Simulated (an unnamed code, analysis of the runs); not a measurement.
# Transmission past a defect: Mo wire along [100], 5 atoms a period, Ti in place of one Mo

Aim: how much does this defect scatter, and at which energies?

Main program and level: unnamed code; DFT PBE, plane waves, PAW; relaxation of a wire's period, in the first sound run; inputs show where later runs differ.

Report form: the programs' logs are mostly left out.

**1. The starting structure**

The cell holds 5 atoms: 5 Mo. Its edges and angles: a = 9.960 Å, b = 9.960 Å, c = 3.160 Å, α = 90.0°, β = 90.0°, γ = 90.0°. Vacuum lies along a and b. The structure's axis is c.

**2. The relaxed wire**

Band widths follow the bond lengths, so the wire is relaxed first. The atoms and the third cell vector are free; the box across stays fixed as vacuum. A Fermi-Dirac smearing is set since the result may be a metal. The pressure printed is a third of the stress's trace over the whole box, vacuum included; only the stress along the axis is relaxed.

Input file input.yaml:

```yaml
crystal:
  lattice:
    - [9.96, 0.0, 0.0]
    - [0.0, 9.96, 0.0]
    - [0.0, 0.0, 3.16]
  atoms:
    - { symbol: Mo, position: [0.5, 0.5, 0.0] }
    - { symbol: Mo, position: [0.341365462, 0.341365462, 0.5] }
    - { symbol: Mo, position: [0.341365462, 0.658634538, 0.5] }
    - { symbol: Mo, position: [0.658634538, 0.341365462, 0.5] }
    - { symbol: Mo, position: [0.658634538, 0.658634538, 0.5] }
kpoints:
  mp_grid: { grid: [1, 1, 26] }
scf:
  occupations: { method: fermi_dirac, width: 0.05 }
hamiltonian:
  xc: pbe
relax:
  cell: { fix: [a, b, alpha, beta, gamma] }
  max_steps: 60
```

Started as:

```
> dft run input.yaml --threads 16 --pin off --max-ram 61440MiB --backend cuda --events-out ev --progress --plain --runs-dir out --max-vram 78GiB
```

Wall time 5.4 s (1 × NVIDIA GB200 with 16 threads of Arm Neoverse V2, shared host); peak memory 1.1 GiB; 25 s of CPU time.

Step by step:

```tsv
step	energy less that of the first step (eV)	largest force component (eV/Å)	pressure (GPa)	volume (Å³)
1	0.0000	2.5474	-8.85	313.48
2	-2.5328	1.3188	-3.47	306.19
3	-2.8885	1.0764	3.78	311.22
4	-3.1631	0.1558	0.16	318.33
5	-3.2674	0.0516	0.14	329.79
6	-3.3085	0.0405	0.18	341.11
7	-3.3170	0.0073	0.03	347.15
8	-3.3187	0.0067	-0.02	351.66
9*	-3.3245	0.0063	0.01	351.66
10	-3.3247	0.0053	-0.02	353.59
11*	-3.3248	0.0053	-0.02	353.59
```

Relaxation steps marked * repeat the geometry before them on a plane-wave basis chosen anew for their cell, so energy and pressure can jump there.

Forces are held to the 16 operations that the run works with; a distortion that breaks them can't arise in this run.

```tsv
cell as run	before	after	change
c (Å)	3.160	3.564	+12.8 %
```

The atoms that moved most (Å, along periodic axes as changes of fractional coordinates times the final cell, across vacuum about the mean position):

```tsv
atom	dx	dy	dz	length
Mo5	-0.317	-0.317	0.000	0.448
Mo4	-0.317	0.317	0.000	0.448
Mo3	0.317	-0.317	0.000	0.448
Mo2	0.317	0.317	0.000	0.448
```

The relaxed structure:

```cif
data_structure
_symmetry_space_group_name_H-M 'P 1'
_symmetry_Int_Tables_number 1
_cell_length_a 9.9600
_cell_length_b 9.9600
_cell_length_c 3.5643
_cell_angle_alpha 90.000
_cell_angle_beta 90.000
_cell_angle_gamma 90.000
_cell_volume 353.59
loop_
_atom_site_label
_atom_site_type_symbol
_atom_site_fract_x
_atom_site_fract_y
_atom_site_fract_z
_atom_site_occupancy
Mo1 Mo 0.50000 0.50000 0.00000 1
Mo2 Mo 0.37319 0.37319 0.50000 1
Mo3 Mo 0.37319 0.62681 0.50000 1
Mo4 Mo 0.62681 0.37319 0.50000 1
Mo5 Mo 0.62681 0.62681 0.50000 1
```

Numbers from this step:

| Quantity | Value |
| --- | --- |
| energy at zero smearing | -24767.9310 eV |
| cell length along the wire | 3.564 Å |

The cell's length comes to 3.564 Å with spin left out. That is +13 % against the start, more than a small adjustment.

**3. The perfect wire**

This step: DFT PBE, plane waves, PAW; channels and complex bands of a perfect wire (unnamed code).

At the relaxed period the Bloch states of the perfect wire are found at each energy: those that move forward count the open channels, and those that decay describe how a disturbance dies away inside the wire itself. An energy step of 0.035 eV is under the 0.039 eV that the program asks for its thermal average at 300 K.

Input file input.yaml:

```yaml
crystal:
  lattice:
    - [9.96, 0.0, 0.0]
    - [0.0, 9.96, 0.0]
    - [0.0, 0.0, 3.5643347948]
  atoms:
    - { symbol: Mo, position: [0.5, 0.5, 0.0] }
    - { symbol: Mo, position: [0.373187915, 0.373187915, 0.5] }
    - { symbol: Mo, position: [0.373187915, 0.626812085, 0.5] }
    - { symbol: Mo, position: [0.626812085, 0.373187915, 0.5] }
    - { symbol: Mo, position: [0.626812085, 0.626812085, 0.5] }
kpoints:
  mp_grid: { grid: [1, 1, 23] }
scf:
  occupations: { method: fermi_dirac, width: 0.05 }
hamiltonian:
  xc: pbe
output:
  transmission:
    e_range: [-1.5, 1.5]
    de: 0.035
    kmesh: [1, 1]
    reduced_basis: true
    leads: [[0, 0]]
```

Run time: 2.5 min. Hardware: 1 × NVIDIA GB200 with 16 threads; peak memory 6.3 GiB.

Numbers from this step:

```yaml
energy_at_zero_smearing: -24767.9304 eV
channels_of_the_lower_lead: 1
conductance_of_the_lead_as_this_run_defines_it: 1.698 G₀
band_gap_on_the_path_through_both_edges: 0 eV
```

Open channels of the lead, one spin against energy, zero at the Fermi level:

```tsv
energy (eV)	open channels of the lead, one spin
-1.50	7
-1.43	5
-1.32	5
-1.25	5
-1.19	5
-1.11	5
-1.01	3
-0.94	3
-0.87	3
-0.77	2
-0.69	2
-0.62	2
-0.52	0
-0.45	0
-0.38	0
-0.31	0
-0.20	0
-0.14	4
-0.07	5
0.01	1
0.04	1
0.11	1
0.18	3
0.28	3
0.35	3
0.42	3
0.49	3
0.60	3
0.67	5
0.74	5
0.84	3
0.92	1
0.98	1
1.09	1
1.16	6
1.23	4
1.30	5
1.41	5
1.48	5
```

The slowest values at each energy, most degenerate partners merged, listed up to 1.5 1/Å. Im kz of the slowest decaying states against energy, zero at the Fermi level:

```tsv
energy (eV)	decay 1 (Å⁻¹)	decay 2 (Å⁻¹)	decay 3 (Å⁻¹)	decay 4 (Å⁻¹)
-1.395	0.152	0.261	0.282	0.338
-1.185	0.271	0.279	0.323	0.481
-1.010	0.0667	0.0949	0.254	0.279
-0.800	0.0156	0.181	0.213	0.269
-0.590	0.0668	0.230	0.230	0.250
-0.415	0.0696	0.183	0.227	0.238
-0.205	0.0437	0.0991	0.108	0.187
0.005	0.111	0.122	0.217	0.243
0.215	0.208	0.24	0.260	0.270
0.390	0.227	0.232	0.235	0.257
0.600	0.0828	0.215	0.226	0.231
0.810	0.188	0.192	0.212	0.421
0.985	0.0572	0.129	0.189	0.197
1.195	0.0939	0.112	0.153	0.175
1.405	0.103	0.130	0.143	0.259
```

By hand: the program gives 1.3264 × 10^14 S/m² over the cell's cross-section of 99.20 Å² = 9.920 × 10^-19 m², so one cell conducts 1.316 × 10^-4 S. Divided by G0 = 2e²/h = 7.748 × 10^-5 S this is 1.70 G0, a resistance of 7.60 kΩ.

At the computed energy nearest the Fermi level there are 1 channel a spin, and the thermal average gives 1.70 G₀.

**4. Relaxation of the scattering region**

This step: DFT PBE, plane waves, PAW; relaxation of a junction in a wire, ends held (unnamed code).

System of this step: Mo wire along [100], 5 atoms a period, Ti in place of one Mo. The cell holds 45 atoms: 44 Mo and 1 Ti. Cell: a = 9.960 Å, b = 9.960 Å, c = 32.079 Å, α = 90.0°, β = 90.0°, γ = 90.0°. Regions: held atoms, 30 atoms (30 Mo); free atoms, 15 atoms (14 Mo and 1 Ti). Vacuum lies along a and b. The structure's axis is c.

15 atoms at the defect are free to relax, while 30 stay where the perfect wire has them, so that the ends still repeat as a lead.

Input file input.yaml:

```yaml
crystal:
  lattice:
    - [9.96, 0.0, 0.0]
    - [0.0, 9.96, 0.0]
    - [0.0, 0.0, 32.079013153]
  atoms:
    - { symbol: Mo, position: [0.5, 0.5, 0.0] }
    - { symbol: Mo, position: [0.373187915, 0.373187915, 0.055555556] }
    - { symbol: Mo, position: [0.373187915, 0.626812085, 0.055555556] }
    - { symbol: Mo, position: [0.626812085, 0.373187915, 0.055555556] }
    - { symbol: Mo, position: [0.626812085, 0.626812085, 0.055555556] }
    - { symbol: Mo, position: [0.5, 0.5, 0.111111111] }
    - { symbol: Mo, position: [0.373187915, 0.373187915, 0.166666667] }
    - { symbol: Mo, position: [0.373187915, 0.626812085, 0.166666667] }
[... 33 atom lines left out ...]
    - { symbol: Mo, position: [0.373187915, 0.373187915, 0.944444444] }
    - { symbol: Mo, position: [0.373187915, 0.626812085, 0.944444444] }
    - { symbol: Mo, position: [0.626812085, 0.373187915, 0.944444444] }
    - { symbol: Mo, position: [0.626812085, 0.626812085, 0.944444444] }
magnetization:
  spin_polarized: true
kpoints:
  mp_grid: { grid: [1, 1, 1] }
scf:
  occupations: { method: fermi_dirac, width: 0.1 }
hamiltonian:
  xc: pbe
relax:
  constraints:
    - { sites: [0, 1, 2, 3, 4, 5, 6, 7, 8, 9, 10, 11, 12, 13, 14, 30, 31, 32, 33, 34, 35, 36, 37, 38, 39, 40, 41, 42, 43, 44] }
  f_tol: 0.04
  max_steps: 35
```

It took 46 s on 1 × NVIDIA GB200 with 16 threads; peak memory 2.3 GiB; 1.9 min of CPU time.

Step by step:

```tsv
step	energy less that of the first step (eV)	largest force component (eV/Å)
1	0.0000	0.9337
2	-0.1423	0.2496
3	-0.2587	0.2183
4	-0.3794	0.1912
5	-0.5073	0.1838
6	-0.6380	0.1166
7	-0.7486	0.1682
8	-0.8476	0.1552
9	-0.9342	0.2736
10	-1.0011	0.2701
11	-1.0407	0.3912
12	-1.1159	0.2172
13	-1.2291	0.2870
14	-1.1322	1.1275
15	-1.2593	0.1254
16	-1.2770	0.0803
17	-1.2819	0.0520
18	-1.2720	0.1609
19	-1.2830	0.0155
```

Relaxation steps 14, 18 were tried and not accepted.

The atoms that moved most (Å):

```tsv
atom	dx	dy	dz	length
Ti23	-1.463	1.463	0.016	2.069
Mo22	-1.131	1.545	0.014	1.915
Mo25	-1.545	1.131	0.014	1.915
Mo26	-1.332	1.332	0.252	1.900
Mo21	-1.327	1.327	-0.226	1.890
Mo24	-1.272	1.272	0.016	1.799
Mo19	-0.847	0.847	0.788	1.433
Mo29	-0.867	0.867	-0.742	1.433
```

Numbers from this step:

| Property | Result |
| --- | --- |
| energy at zero smearing | -220457.4769 eV |
| total moment | 1.006 μB |
| absolute moment | 1.547 μB |

Site moment by element, in μB:

```tsv
element	atoms	mean	spread (r.m.s.)	least	largest
Mo	44	0.003	0.033	-0.058	0.202
Ti	1	0.469	0.000	0.469	0.469
```

The atoms farthest from the mean of their element:

```tsv
atom	x, y, z (Å)	site moment (μB)
Mo24	4.97, 4.99, 16.06	0.202
Mo25	4.70, 7.37, 16.05	-0.058
Mo22	2.59, 5.26, 16.05	-0.058
Mo27	3.04, 4.46, 19.80	0.014
Mo30	5.50, 6.92, 19.80	0.014
Mo13	3.72, 6.24, 8.91	-0.007
Mo14	6.24, 3.72, 8.91	-0.007
Mo29	5.38, 4.58, 18.86	0.014
```

The largest force component on a free atom ends at 0.016 eV/Å, under the limit of 0.04. Ti ends nearest to Mo at 2.47 Å, Mo at 2.47 Å, Mo at 2.82 Å and Mo at 2.83 Å; its sphere holds +0.47 μB. 13 atoms of the wire itself, hydrogen apart, moved by over 0.45 Å, up to 1.92 Å.

**5. The open system**

This step: DFT PBE, plane waves, PAW; transmission of a junction in a wire (unnamed code).

The cell is now read as a scatterer between two semi-infinite leads, named by two sites one period apart. The scattering states in its self-consistent potential are matched to the leads' states at each energy. One point across is taken, as for a wire in vacuum.

Input file input.yaml:

```yaml
crystal:
  lattice:
    - [9.96, 0.0, 0.0]
    - [0.0, 9.96, 0.0]
    - [0.0, 0.0, 32.079013153]
  atoms:
    - { symbol: Mo, position: [0.5, 0.5, 0.0] }
    - { symbol: Mo, position: [0.373187915, 0.373187915, 0.055555556] }
    - { symbol: Mo, position: [0.373187915, 0.626812085, 0.055555556] }
    - { symbol: Mo, position: [0.626812085, 0.373187915, 0.055555556] }
    - { symbol: Mo, position: [0.626812085, 0.626812085, 0.055555556] }
    - { symbol: Mo, position: [0.5, 0.5, 0.111111111] }
    - { symbol: Mo, position: [0.373187915, 0.373187915, 0.166666667] }
    - { symbol: Mo, position: [0.373187915, 0.626812085, 0.166666667] }
[... 33 atom lines left out ...]
    - { symbol: Mo, position: [0.373187915, 0.373187915, 0.944444444] }
    - { symbol: Mo, position: [0.373187915, 0.626812085, 0.944444444] }
    - { symbol: Mo, position: [0.626812085, 0.373187915, 0.944444444] }
    - { symbol: Mo, position: [0.626812085, 0.626812085, 0.944444444] }
magnetization:
  spin_polarized: true
kpoints:
  mp_grid: { grid: [1, 1, 3] }
scf:
  occupations: { method: fermi_dirac, width: 0.05 }
hamiltonian:
  xc: pbe
output:
  transmission:
    e_range: [-1.5, 1.5]
    de: 0.035
    kmesh: [1, 1]
    reduced_basis: true
    leads: [[40, 0]]
  dos: { projected: true, e_range: [-4, 3] }
  write_potential: true
  write_density: true
  volumetric_format: npy
  elf: true
```

It took 4.5 min on 1 × NVIDIA GB200 with 16 threads; peak memory 14 GiB; 44 min of CPU time.

Numbers from this step:

```yaml
energy_at_zero_smearing: -220457.4972 eV
total_moment: 1.202 μB
absolute_moment: 2.330 μB
transmission_at_the_fermi_level_spin_up: 0.9844
transmission_at_the_fermi_level_spin_down: 0.9972
channels_at_the_energy_nearest_the_fermi_level_spin_up: 1
channels_at_the_energy_nearest_the_fermi_level_spin_down: 1
potential_step_in_the_lower_lead: 40.7 meV
conductance_of_the_junction: 0.9942 G₀
```

The transmission by energy, zero at the Fermi level:

```tsv
energy (eV)	spin up	spin down
-1.500	1.76	2.32
-1.395	1.49	2.01
-1.290	1.40	1.41
-1.185	1.49	1.18
-1.115	0.953	0.933
-1.080	1.99	1.92
-1.010	0.971	1.18
-0.905	1.18	1.48
-0.800	0.982	1.81
-0.695	0.409	0.997
-0.590	0	0
-0.485	0	0
-0.415	0	0
-0.310	0	0
-0.205	1.79	1.22
-0.170	1.73	2.08
-0.100	0.743	0.734
0.005	0.984	0.997
0.110	0.973	1.08
0.215	1.34	1.59
0.285	1.45	1.47
0.390	1.46	0.982
0.425	1.96	1.61
0.495	1.01	1.98
0.565	2.08	1.81
0.600	1.84	1.95
0.670	2.16	2.8
0.705	1.62	2.44
0.810	0.182	0.658
0.915	0.686	0.505
0.985	0.942	0.992
1.090	1.83	1.73
1.195	1.63	1.94
1.265	2.61	1.73
1.300	1.73	1.20
1.405	1.35	1.38
```

The open channels of the lead by energy, zero at the Fermi level:

```tsv
energy (eV)	spin up	spin down
-1.50	5	5
-1.43	5	5
-1.32	5	5
-1.25	5	5
-1.19	5	5
-1.11	4	4
-1.01	3	3
-0.94	3	3
-0.87	3	3
-0.77	2	2
-0.69	2	2
-0.62	2	2
-0.52	0	0
-0.45	0	0
-0.38	0	0
-0.31	0	0
-0.20	4	4
-0.14	5	5
-0.07	1	1
0.01	1	1
0.04	1	1
0.11	3	3
0.18	3	3
0.28	3	3
0.35	3	3
0.42	3	3
0.49	3	3
0.60	5	3
0.67	5	5
0.74	7	7
0.84	1	1
0.92	1	1
0.98	1	1
1.09	6	6
1.16	4	4
1.23	5	5
1.30	5	5
1.41	5	5
1.48	5	5
```

Site moment by element, in μB:

```tsv
element	atoms	mean	spread (r.m.s.)	least	largest
Mo	44	0.006	0.047	-0.071	0.239
Ti	1	0.510	0.000	0.510	0.510
```

The atoms farthest from the mean of their element:

```tsv
atom	x, y, z (Å)	site moment (μB)
Mo24	4.97, 4.99, 16.06	0.239
Mo30	5.50, 6.92, 19.80	-0.071
Mo27	3.04, 4.46, 19.80	-0.071
Mo29	5.38, 4.58, 18.86	0.082
Mo28	3.17, 6.79, 20.52	0.073
Mo17	3.06, 4.44, 12.32	0.072
Mo20	5.52, 6.90, 12.32	0.072
Mo25	4.70, 7.37, 16.05	-0.060
```

By hand: the program gives 7.7648 × 10^13 S/m² over the cell's cross-section of 99.20 Å² = 9.920 × 10^-19 m², so one cell conducts 7.703 × 10^-5 S. Divided by G0 = 2e²/h = 7.748 × 10^-5 S this is 0.994 G0, a resistance of 13.0 kΩ.

The conductance is 0.994 G₀, with 1 spin-up and 1 spin-down channels open in the lead. The lead that this run cuts from its own cell is not the perfect wire: it conducts 1.17 G₀ against 1.70 G₀ and steps by 41 meV, through another magnetic order, a shifted level or moved atoms, so the run fails as a measure of the defect. The lead's Hamiltonian steps by 40.7 meV, which the program calls too much for a lead. The largest term of the program's error estimate is 10 %, from the steps of its leads' Hamiltonians or their offsets.

**6. Landauer integrals**

This step: Landauer integrals over the computed T(E), interpolated linearly between its energies (analysis of the runs above).

Conductance and thermopower are moments of T(E) over the thermal window; sliding the window along E stands for a gate that leaves T(E) rigid.

Numbers from this step:

* conductance at 300 K, interpolated from T(E): 0.9911 G₀
* thermopower at 300 K: -0.4240 μV/K
* Lorenz number over L0: 1.057
* spin polarisation of the transmission: -0.5679 %

T(E) held rigid; rough near sharp steps of T(E). The conductance at 300 K by shift of the leads' level:

```tsv
shift of the leads' level (eV)	conductance at 300 K (G₀)
-1.150	1.30
-1.050	1.34
-1.000	1.07
-0.900	1.20
-0.850	1.35
-0.750	0.972
-0.700	0.700
-0.600	0.186
-0.550	0.0420
-0.350	0.0216
-0.300	0.132
-0.200	1.21
-0.150	1.41
-0.050	0.995
0.000	0.991
0.100	1.08
0.150	1.24
0.250	1.47
0.300	1.45
0.400	1.46
0.450	1.58
0.550	1.79
0.600	2.00
0.700	1.96
0.750	1.36
0.850	0.385
0.900	0.501
1.000	0.952
1.050	1.17
1.150	1.73
```

T(E) held rigid; rough near sharp steps of T(E). The thermopower at 300 K by shift of the leads' level:

```tsv
shift of the leads' level (eV)	thermopower at 300 K (μV/K)
-1.150	-0.836
-1.050	18.8
-1.000	25.8
-0.900	-23.4
-0.850	-3.37
-0.750	41.8
-0.700	55.2
-0.600	161
-0.550	293
-0.350	-430
-0.300	-275
-0.200	-55.1
-0.150	7.88
-0.050	7.24
0.000	-0.424
0.100	-15.9
0.150	-18.3
0.250	-2.76
0.300	4.25
0.400	-11.3
0.450	-6.34
0.550	-15.3
0.600	-13.0
0.700	29.6
0.750	69.6
0.850	35.3
0.900	-59.4
1.000	-28.1
1.050	-38.7
1.150	-9.62
```

The two levels move by half the bias each and T(E) is held rigid. Table of current from the zero-bias T(E) by bias:

```tsv
bias (V)	current from the zero-bias T(E) (μA)
0.000	0
0.100	7.70
0.200	15.7
0.300	25.1
0.400	35.5
0.500	44.6
0.600	51.4
0.700	57.2
0.800	62.7
0.900	68.6
1.000	74.8
1.100	81.5
1.200	89.2
1.300	98.5
1.400	109
1.500	119
1.600	127
1.700	134
1.800	140
1.900	147
2.000	154
```

By hand, Mott's formula: S = −(π²k²T/3e) d ln T/dE, and π²k²T/3e = 7.33 μV/K × eV at 300 K. The computed T is 1.97 at -0.065 eV and 1.95 at +0.075 eV (both spins added), so d ln T/dE ≈ -0.0423 per eV and S ≈ 0.310 μV/K, against -0.424 from the integrals. The signs differ: ln T is not straight over the thermal window, so the sign is not firm.

The thermopower is -0.424 μV/K. The Lorenz ratio is 1.06, where the Wiedemann-Franz law gives 1. Moving the level by up to 0.1 eV either way gives -16 to 28 μV/K.

**7. A repeat with changed settings**

This step: DFT PBE, plane waves, PAW; channels and complex bands of a perfect wire; changed: scf.occupations.width = null, scf.occupations.method = "tetrahedron_uncorrected", basis.ecutrho_ratio = 8 (unnamed code).

System of this step: Mo wire along [100], 5 atoms a period. The cell holds 5 atoms: 5 Mo. Its edges and angles: a = 9.960 Å, b = 9.960 Å, c = 3.564 Å, α = 90.0°, β = 90.0°, γ = 90.0°. Vacuum lies along a and b. The structure's axis is c.

The atoms of the run on the perfect lead are kept and the input is varied, to see whether the result depends on it.

Input file input.yaml:

```yaml
crystal:
  lattice:
    - [9.96, 0.0, 0.0]
    - [0.0, 9.96, 0.0]
    - [0.0, 0.0, 3.5643347948]
  atoms:
    - { symbol: Mo, position: [0.5, 0.5, 0.0] }
    - { symbol: Mo, position: [0.373187915, 0.373187915, 0.5] }
    - { symbol: Mo, position: [0.373187915, 0.626812085, 0.5] }
    - { symbol: Mo, position: [0.626812085, 0.373187915, 0.5] }
    - { symbol: Mo, position: [0.626812085, 0.626812085, 0.5] }
kpoints:
  mp_grid: { grid: [1, 1, 23] }
scf:
  occupations: { method: tetrahedron_uncorrected }
hamiltonian:
  xc: pbe
output:
  transmission:
    e_range: [-1.5, 1.5]
    de: 0.035
    kmesh: [1, 1]
    reduced_basis: true
    leads: [[0, 0]]
basis:
  ecutrho_ratio: 8
```

The job ended after 2.5 min (1 × NVIDIA GB200 with 16 threads; peak memory 6.5 GiB).

Numbers from this step:

* conductance of the lead as this run defines it: 1.697 G₀

Open channels of the lead, one spin against energy, zero at the Fermi level:

```tsv
energy (eV)	open channels of the lead, one spin
-1.50	7
-1.40	5
-1.29	5
-1.19	5
-1.08	5
-0.97	3
-0.87	3
-0.77	2
-0.69	2
-0.59	2
-0.48	0
-0.38	0
-0.28	0
-0.17	2
-0.07	5
0.01	1
0.04	1
0.14	3
0.25	3
0.35	3
0.46	3
0.56	3
0.67	5
0.74	5
0.84	3
0.95	1
1.05	1
1.16	6
1.26	6
1.37	5
1.48	5
```

It took 2.5 min against 2.5 min for the run it varies, and the conductance is 1.70 G₀ against 1.70 G₀.

The channels of the lower lead and conductance of the lead as this run defines it stay within 0.2 % plus 0.001 of the run it varies.

Against step 3, the free energy moves by +6.2 meV an atom.

**8. Outcome**

| Item | Value |
| --- | --- |
| conductance of the perfect wire | 1.70 G₀ |
| conductance, Ti in place of one Mo | 0.994 G₀ (on a lead unlike the perfect wire, no measure of the defect) |
| thermopower, Ti in place of one Mo | -0.424 μV/K |

In words: The lead that this run cuts from its own cell is not the perfect wire: it conducts 1.17 G₀ against 1.70 G₀ and steps by 41 meV, through another magnetic order, a shifted level or moved atoms, so the run fails as a measure of the defect. Transport is coherent and elastic here: the atoms are frozen, so scattering by vibrations plays no part. With Ti in place of one Mo several atoms of the wire itself moved far in the relaxation, so the changed stretch between the held leads may scatter as well as the defect. The free region is short: held atoms still bear up to 1.0 eV/Å after a relaxation. No search over magnetic orders was made; another may lie lower. In 1 run the program finds the step of the lead's Hamiltonian too large, so longer leads may change the transmission. One term of the program's error estimate for a conductance, of a junction or of the perfect wire, reaches 10 % in this session.

[Logs are printed without paths, hosts, clocks, repeated set-up lines and the standing remarks that a program may print on its own settings, such as how far it seeks lower states.]

[Hosts, paths, dates, database ids (printed as entryN), source tags and the programs' standing remarks are cut or masked in the printed files.]
